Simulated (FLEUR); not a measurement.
**Anisotropy of 1 ML Co on Ir(111), 3 substrate layers with FLEUR**

Wanted: anisotropy for 1 ML Co on Ir(111), 3 substrate layers, with the cost of each step.

Program: FLEUR MaX-R8.1. Level of theory: PBE; all-electron FLAPW film, Dirac cores, scalar-relativistic bands. Results are calculated unless marked as measured.

## Step 1: The structure

The cell holds 4 atoms: 3 Ir and 1 Co. Its edges and angles: a = 2.715 Å, b = 2.715 Å, c = 20.516 Å, α = 90.0°, β = 90.0°, γ = 120.0°. Pseudomorphic film, hard-sphere layer spacings, unrelaxed. Vacuum lies along c.

## Step 2: The magnetic state

The force theorems are single passes in this state's potential, so it has to be converged first.

No symmetry is used, so that later steps may turn the spins freely; k and −k are joined. FLEUR takes the sheet as a true film: the images along c are dropped, heights are typed in bohr, and the vacuum on both sides is semi-infinite. inpgen writes inp.xml from crystal.txt; cutoffs, mixing, functional, smearing and local orbitals are then set in the file. The k list scf (kpts.xml, not shown) is a Γ-centred 10×10×1 mesh; where the ranks do not divide the number of points, some are split in two of half the weight.

The input, inp.xml:

```
<?xml version="1.0" encoding="UTF-8" standalone="no"?>
<fleurInput fleurInputVersion="0.39">
   <comment>
      CoIr3
   </comment>
   <calculationSetup>
      <cutoffs Kmax="3.6" Gmax="10.8" GmaxXC="10.8" numbands="0"/>
      <scfLoop itmax="150" minDistance="0.00002" maxIterBroyd="15" imix="Anderson" alpha="0.03" precondParam="0.0" spinf="2.0" sdNocoIR="T"/>
      <coreElectrons ctail="F" frcor="F" kcrel="0" coretail_lmax="0"/>
      <xcFunctional name="pbe" relativisticCorrections="F"/>
      <magnetism jspins="2" l_noco="F" l_ss="F">
         <qss>0.0 0.0 0.0</qss>
         <mtNocoParams l_mperp="F" l_mtNocoPot="F" l_relaxSQA="F" mag_mixing_scheme="0" mix_RelaxWeightOffD="1.0" l_constrained="F" mix_constr="1.0"/>
         <sourceFreeMag l_sourceFree="F" l_scaleMag="F" mag_scale="1.0"/>
      </magnetism>
      <soc l_soc="F" theta="0.0" phi="0.0" spav="F"/>
      <expertModes spex="0" secvar="F"/>
      <geometryOptimization l_f="F" forcealpha="1.0" forcemix="BFGS" epsdisp="0.00001" epsforce="0.00001"/>
      <ldaU l_linMix="F" mixParam="0.05" spinf="1.0"/>
   </calculationSetup>
   <cell>
      <bzIntegration valenceElectrons="62.0" mode="hist" fermiSmearingEnergy="0.00183747">
         <kPointListSelection listName="scf"/>
         <xi:include xmlns:xi="http://www.w3.org/2001/XInclude" href="kpts.xml"> </xi:include>
      </bzIntegration>
      <xi:include xmlns:xi="http://www.w3.org/2001/XInclude" href="sym.xml"> </xi:include>
      <filmLattice scale="1.0" dVac="17.79" dTilda="20.29">
         <bravaisMatrixFilm>
            <row-1>    5.1298510166768621    -0.0000001111158961</row-1>
            <row-2>   -2.5649254121041283     4.4425813536382073</row-2>
         </bravaisMatrixFilm>
         <vacuumEnergyParameters vacuum="1" spinUp="-.25" spinDown="-.25"/>
         <vacuumEnergyParameters vacuum="2" spinUp="-.25" spinDown="-.25"/>
      </filmLattice>
   </cell>
   <atomSpecies>
      <species name="Iridium (Ir)" element="Ir" atomicNumber="77">
         <mtSphere radius="2.34" gridPoints="773" logIncrement="0.017"/>
         <atomicCutoffs lmax="8" lnonsphr="6"/>
         <electronConfig flipSpins="F">
            <coreConfig>(1s1/2) (2s1/2) (2p1/2) (2p3/2) (3s1/2) (3p1/2) (3p3/2) (4s1/2) (3d3/2) (3d5/2) (4p1/2) (4p3/2) (5s1/2) (4d3/2) (4d5/2) (4f5/2) (4f7/2)</coreConfig>
            <valenceConfig>(5p1/2) (5p3/2) (6s1/2) (5d3/2) (5d5/2)</valenceConfig>
            <stateOccupation state="(5d3/2)" spinUp="1.400000" spinDown="1.400000"/>
            <stateOccupation state="(5d5/2)" spinUp="2.100000" spinDown="2.100000"/>
         </electronConfig>
         <energyParameters s="6" p="6" d="5" f="5"/>
         <lo type="SCLO" l="1" n="5" eDeriv="0"/>
      </species>
      <species name="Cobalt (Co2.000" element="Co" atomicNumber="27">
         <mtSphere radius="2.34" gridPoints="773" logIncrement="0.016"/>
         <atomicCutoffs lmax="8" lnonsphr="6"/>
         <electronConfig flipSpins="F">
            <coreConfig>(1s1/2) (2s1/2) (2p1/2) (2p3/2)</coreConfig>
            <valenceConfig>(3s1/2) (3p1/2) (3p3/2) (4s1/2) (3d3/2) (3d5/2)</valenceConfig>
            <stateOccupation state="(3d3/2)" spinUp="1.5" spinDown="1.3"/>
            <stateOccupation state="(3d5/2)" spinUp="3.0" spinDown="1.2"/>
         </electronConfig>
         <energyParameters s="4" p="4" d="3" f="4"/>
         <lo type="SCLO" l="0" n="3" eDeriv="0"/>
         <lo type="SCLO" l="1" n="3" eDeriv="0"/>
      </species>
   </atomSpecies>
   <atomGroups>
      <atomGroup species="Iridium (Ir)">
         <filmPos label="                   1">.0000000000 .0000000000 -6.1571821590</filmPos>
         <force calculate="T" relaxXYZ="TTT"/>
         <nocoParams  alpha="0.0" beta="0.0"/>
      </atomGroup>
      <atomGroup species="Iridium (Ir)">
         <filmPos label="                   2">-1.000/3.000 1.000/3.000 -1.9687660807</filmPos>
         <force calculate="T" relaxXYZ="TTT"/>
         <nocoParams  alpha="0.0" beta="0.0"/>
      </atomGroup>
      <atomGroup species="Iridium (Ir)">
         <filmPos label="                   3">1.000/3.000 -1.000/3.000 2.2196112272</filmPos>
         <force calculate="T" relaxXYZ="TTT"/>
         <nocoParams  alpha="0.0" beta="0.0"/>
      </atomGroup>
      <atomGroup species="Cobalt (Co2.000">
         <filmPos label="                   4">.0000000000 .0000000000 6.1571821590</filmPos>
         <force calculate="T" relaxXYZ="TTT"/>
         <nocoParams  alpha="0.0" beta="0.0"/>
      </atomGroup>
   </atomGroups>
   <output dos="F" band="F" slice="F">
      <bandDOS minEnergy="-.5*Htr" maxEnergy="0.5*Htr" sigma="0.015" storeEVData="T"/>
      <plotting iplot="0" polar="F">
         <plot TwoD="T" vec1="  1.0  0.0  0.0" vec2="  0.0  1.0  0.0" vec3="  0.0  0.0  1.0" zero="  0.0  0.0 -0.5" file="plot"/>
      </plotting>
      <moessbauerParams electricFieldGradient="F" isomerShift="F" coreHyperfine="F" valenceHyperfine="F"/>
   </output>
</fleurInput>
```

The input, crystal.txt:

```
CoIr3
&input film=T cartesian=F /
2.71460025339  -0.00000005880  0.00000000000
-1.35730007577  2.35091280996  0.00000000000
0.00000000000  0.00000000000  1.00000000000
1.8897261246
1.0 1.0 1.0

4
77 0.00000000000  0.00000000000  -6.15718215901
77 0.66666666667  0.33333333333  -1.96876608065
77 0.33333333333  0.66666666667  2.21961122720
27 0.00000000000  0.00000000000  6.15718215901 : 2.000

&kpt div1=10 div2=10 div3=1 gamma=T /
```

Launch:

```sh
$ OMP_NUM_THREADS=1 inpgen -f crystal.txt -nosym -noco > inpgen.log  # inp.xml is then edited as shown
$ OMP_NUM_THREADS=1 mpirun -n 4 fleur_MPI > fleur.log
```

The log of the run:

```text
Welcome to FLEUR        (www.flapw.de)
      MaX-Release 8.1          (www.max-centre.eu)

 ========== k-point set info ==========
 Selected k-point list: scf
 k-point list type: mesh
 0 x 0 x 0
 Number of k points: 52

 ------------Calculation Setup---------------------------
 Number of MPI-tasks      :            4
 Number of PE/node        :            4
 Number of OMP-threads    :            1
 k-points in parallel     :            4
 pe's per k-point         :            1
 No of k-point loops      :           13
 Eigenvalue solver        :       lapack
 Number of basis functions:          401
 Approximate size of matrices (H+S) per k-point:         0.005 GB
 --------------------------------------------------------
 Iteration:     1   Distance:      18.29361692 me/bohr^3
 Iteration:     2   Distance:      42.23492945 me/bohr^3
 Iteration:     3   Distance:      13.58963815 me/bohr^3
 Iteration:     4   Distance:      22.23911875 me/bohr^3
 Iteration:     5   Distance:      21.48092621 me/bohr^3
 Iteration:     6   Distance:      13.50209959 me/bohr^3
 Iteration:     7   Distance:       9.46244708 me/bohr^3
 Iteration:     8   Distance:      13.10306657 me/bohr^3
 Iteration:     9   Distance:       5.98966284 me/bohr^3
 Iteration:    10   Distance:       4.18718665 me/bohr^3
[... 36 iterations left out ...]
 Iteration:    47   Distance:       0.00104508 me/bohr^3
 Iteration:    48   Distance:       0.00055637 me/bohr^3
 Iteration:    49   Distance:       0.00066386 me/bohr^3
 Iteration:    50   Distance:       0.00017190 me/bohr^3
 Iteration:    51   Distance:       0.00021549 me/bohr^3
 Iteration:    52   Distance:       0.00030124 me/bohr^3
 Iteration:    53   Distance:       0.00006215 me/bohr^3
 Iteration:    54   Distance:       0.00003123 me/bohr^3
 Iteration:    55   Distance:       0.00002597 me/bohr^3
 Iteration:    56   Distance:       0.00001044 me/bohr^3

 ********************************************************************
 Run finished successfully
 Stop message:
   all done
 ********************************************************************

--- out.xml (last complete iteration) ---
<iteration numberForCurrentRun="   56" overallNumber="   56">
         [... left out ...]
         <bandgap value="0.0000001210" units="eV"/>
         <sumValenceSingleParticleEnergies value="-67.7982702755" units="Htr"/>
         <FermiEnergy value="-0.1750600169" units="Htr"/>
         <valenceDensity>
            <mtCharges spin="1">
               <mtCharge atomType="1" total="6.3410611" s="0.2022332" p="3.1078073" d="3.0067387" f="0.0193656"/>
               <mtCharge atomType="2" total="6.3871727" s="0.1993724" p="3.1427581" d="3.0084898" f="0.0297868"/>
               <mtCharge atomType="3" total="6.5129740" s="0.2037965" p="3.1373859" d="3.1403502" f="0.0254159"/>
               <mtCharge atomType="4" total="8.8714501" s="1.1979415" p="3.1424577" d="4.5179682" f="0.0098755"/>
            </mtCharges>
            <mtCharges spin="2">
               <mtCharge atomType="1" total="6.4350188" s="0.2040704" p="3.1076179" d="3.0987188" f="0.0196435"/>
               <mtCharge atomType="2" total="6.4818341" s="0.2012278" p="3.1431782" d="3.1014047" f="0.0292951"/>
               <mtCharge atomType="3" total="6.3509800" s="0.2060589" p="3.1440122" d="2.9690752" f="0.0258753"/>
               <mtCharge atomType="4" total="7.0051147" s="1.1954320" p="3.1590020" d="2.6375833" f="0.0099389"/>
            </mtCharges>
            <spinDependentCharge spin="1" total="31.8829902" interstitial="3.6490375" mtSpheres="28.1126578" vacuum1="0.0478906" vacuum2="0.0734043"/>
            <spinDependentCharge spin="2" total="30.1170102" interstitial="3.7190244" mtSpheres="26.2729477" vacuum1="0.0469719" vacuum2="0.0780660"/>
            <totalCharge value="62.0000003343"/>
         </valenceDensity>
         [... left out ...]
         <allElectronCharges>
            <spinDependentCharge spin="1" total="129.8829902" interstitial="3.6548964" mtSpheres="126.1067989" vacuum1="0.0478906" vacuum2="0.0734043"/>
            <spinDependentCharge spin="2" total="128.1170102" interstitial="3.7248870" mtSpheres="124.2670852" vacuum1="0.0469719" vacuum2="0.0780660"/>
            <totalCharge value="258.0000003769"/>
         </allElectronCharges>
         <magneticMomentsInMTSpheres units="muBohr">
            <globalMagMoment atomType="1" vec="0.00000   0.00000  -0.09396"/>
            <localMagMoment atomType="1" vec="0.00000   0.00000  -0.09396"/>
            <globalMagMoment atomType="2" vec="0.00000   0.00000  -0.09466"/>
            <localMagMoment atomType="2" vec="0.00000   0.00000  -0.09466"/>
            <globalMagMoment atomType="3" vec="0.00000   0.00000   0.16199"/>
            <localMagMoment atomType="3" vec="0.00000   0.00000   0.16199"/>
            <globalMagMoment atomType="4" vec="0.00000   0.00000   1.86634"/>
            <localMagMoment atomType="4" vec="0.00000   0.00000   1.86634"/>
         </magneticMomentsInMTSpheres>
         <moessbauerParams unitsHFF="kG" unitsIS="e/bohr^3" unitsEFG="Htr/bohr^2">
         </moessbauerParams>
         <totalEnergy value="   -54967.8280514253" units="Htr">
            <sumOfEigenvalues value="   -33831.3732640694">
               <coreElectrons value="-33763.5749937939"/>
               <valenceElectrons value="-67.7982702755"/>
            </sumOfEigenvalues>
            <densityCoulombPotentialIntegral value="-94862.7029258050"/>
            <densityEffectivePotentialIntegral value="-96310.9949752158"/>
            <chargeDenXCDenIntegral value="-1107.1961536176"/>
            <FockExchangeEnergyValence value="0.0000000000"/>
            <FockExchangeEnergyCore value="0.0000000000"/>
            <atomTypeDependentContributions atomType="1">
               <electronNucleiInteractionDifferentMTs value="22386.2987317797"/>
               <MadelungTerm value="-26.6794173115"/>
            </atomTypeDependentContributions>
            <atomTypeDependentContributions atomType="2">
               <electronNucleiInteractionDifferentMTs value="22388.0623383647"/>
               <MadelungTerm value="-24.0745778458"/>
            </atomTypeDependentContributions>
            <atomTypeDependentContributions atomType="3">
               <electronNucleiInteractionDifferentMTs value="22387.9545133220"/>
               <MadelungTerm value="-24.4982788275"/>
            </atomTypeDependentContributions>
            <atomTypeDependentContributions atomType="4">
               <electronNucleiInteractionDifferentMTs value="1667.1169057808"/>
               <MadelungTerm value="-4.2173828197"/>
            </atomTypeDependentContributions>
            <tkbTimesEntropy value="0.0016784804"/>
            <freeEnergy value="-54967.8297299057"/>
            <extrapolationTo0K value="-54967.8288906655"/>
         </totalEnergy>
         <densityConvergence units="me/bohr^3">
            <chargeDensity spin="1" distance="0.0000048996"/>
            <chargeDensity spin="2" distance="0.0000091565"/>
            <overallChargeDensity distance="0.0000103330"/>
            <spinDensity distance="0.0000104367"/>
         </densityConvergence>
      </iteration>
```

The job ended after 4 min (4 MPI ranks of Arm Neoverse V2, shared host; peak memory 0.86 GiB).

Spin moment in the muffin-tin sphere by atom:

| atom | spin moment in the muffin-tin sphere (μB) |
| --- | --- |
| Ir1 | -0.09 |
| Ir2 | -0.09 |
| Ir3 | 0.16 |
| Co4 | 1.87 |

This step gave:

- free energy: -1495750.8459 eV
- program's band gap on this mesh (in a metal only a level spacing): 1.21e-7 eV
- magnetization: 1.766 μB
- final state: ferromagnetic, with opposed induced moments

After 56 cycles the largest moment stands at 1.87 μB.

## Step 3: Energy against the direction of the moments, rung 1

Anisotropy is a small difference, so it is taken from sums over occupied states at a frozen potential, where most errors cancel.

One pass with spin–orbit coupling for each direction, from the saved density. The k list mae (kpts.xml, not shown) is a Γ-centred 17×17×1 mesh.

Changes to inp.xml since step 2:

```diff
@@ -6,4 +6,4 @@
    <calculationSetup>
-      <cutoffs Kmax="3.6" Gmax="10.8" GmaxXC="10.8" numbands="0"/>
-      <scfLoop itmax="150" minDistance="0.00002" maxIterBroyd="15" imix="Anderson" alpha="0.03" precondParam="0.0" spinf="2.0" sdNocoIR="T"/>
+      <cutoffs Kmax="3.6" Gmax="10.8" GmaxXC="10.8" numbands="126"/>
+      <scfLoop itmax="1" minDistance="0.00002" maxIterBroyd="15" imix="Anderson" alpha="0.03" precondParam="0.0" spinf="2.0" sdNocoIR="T"/>
       <coreElectrons ctail="F" frcor="F" kcrel="0" coretail_lmax="0"/>
@@ -15,3 +15,3 @@
       </magnetism>
-      <soc l_soc="F" theta="0.0" phi="0.0" spav="F"/>
+      <soc l_soc="T" theta="0.0" phi="0.0" spav="F"/>
       <expertModes spex="0" secvar="F"/>
@@ -22,3 +22,3 @@
       <bzIntegration valenceElectrons="62.0" mode="hist" fermiSmearingEnergy="0.00183747">
-         <kPointListSelection listName="scf"/>
+         <kPointListSelection listName="mae"/>
          <xi:include xmlns:xi="http://www.w3.org/2001/XInclude" href="kpts.xml"> </xi:include>
@@ -91,2 +91,5 @@
    </output>
+   <forceTheorem>
+      <MAE theta="0.0 1.5707963 1.5707963" phi="0.0 0.0 1.5707963"/>
+   </forceTheorem>
 </fleurInput>
```

Launch:

```sh
$ OMP_NUM_THREADS=1 mpirun -n 4 fleur_MPI -warn_only > fleur.log
```

The log of the run:

```text
[banner, memory and clock lines left out]
Welcome to FLEUR        (www.flapw.de)
      MaX-Release 8.1          (www.max-centre.eu)

 ========== k-point set info ==========
 Selected k-point list: mae
 k-point list type: mesh
 0 x 0 x 0
 Number of k points: 292

 [... set-up left out ...]
 ********************************************************************
 Run finished successfully
 Stop message:
   Forcetheorem MAE
 ********************************************************************

--- out.xml (force theorem) ---
<Forcetheorem_MAE Angles="3" units="Htr">
            <Angle theta="0.0000000" phi="0.0000000" ev-sum="-67.919123941"/>
            <Angle theta="1.5707963" phi="0.0000000" ev-sum="-67.919110639"/>
            <Angle theta="1.5707963" phi="1.5707963" ev-sum="-67.919110418"/>
         </Forcetheorem_MAE>
```

Wall time 91 s (4 MPI ranks); peak memory 1.4 GiB.

Anisotropy energies, by row:

| axis | x | y | z | band energy less the first axis' (meV a cell) |
| --- | --- | --- | --- | --- |
| z | 0 | 0 | 1 | 0 |
| x | 1 | 0 | 0 | 0.362 |
| y | 0 | 1 | 0 | 0.368 |

Shape anisotropy is not in these numbers.

## Step 4: Anisotropy by the force theorem, rung 2

A second rung shows how far the first can be trusted.

The k list mae (kpts.xml, not shown) is a Γ-centred 27×27×1 mesh.

inp.xml is that of step 3.

The log of the run:

```text
[banner, memory and clock lines left out]
Welcome to FLEUR        (www.flapw.de)
      MaX-Release 8.1          (www.max-centre.eu)

 ========== k-point set info ==========
 Selected k-point list: mae
 k-point list type: mesh
 0 x 0 x 0
 Number of k points: 732

 [... set-up left out ...]
 ********************************************************************
 Run finished successfully
 Stop message:
   Forcetheorem MAE
 ********************************************************************

--- out.xml (force theorem) ---
<Forcetheorem_MAE Angles="3" units="Htr">
            <Angle theta="0.0000000" phi="0.0000000" ev-sum="-67.919224669"/>
            <Angle theta="1.5707963" phi="0.0000000" ev-sum="-67.919176096"/>
            <Angle theta="1.5707963" phi="1.5707963" ev-sum="-67.919176085"/>
         </Forcetheorem_MAE>
```

Run time: 3.8 min. Hardware: 4 MPI ranks; peak memory 2.7 GiB.

Anisotropy energies, by row:

| axis | x | y | z | band energy less the first axis' (meV a cell) |
| --- | --- | --- | --- | --- |
| z | 0 | 0 | 1 | 0 |
| x | 1 | 0 | 0 | 1.322 |
| y | 0 | 1 | 0 | 1.322 |

(Continued in part 2 of 2.)

[Logs and program files are shortened in this print: banners, set-up blocks, solver, clock and traceback lines can be left out without a mark of their own.]

[Logs are printed without paths, hosts, clocks, repeated set-up lines and the standing remarks that a program may print on its own settings, such as how far it seeks lower states.]

[Hosts, paths, dates, database ids (printed as entryN), source tags and the programs' standing remarks are cut or masked in the printed files.]

[Where a cell is said to come from a database of computed structures, the database is the Materials Project.]
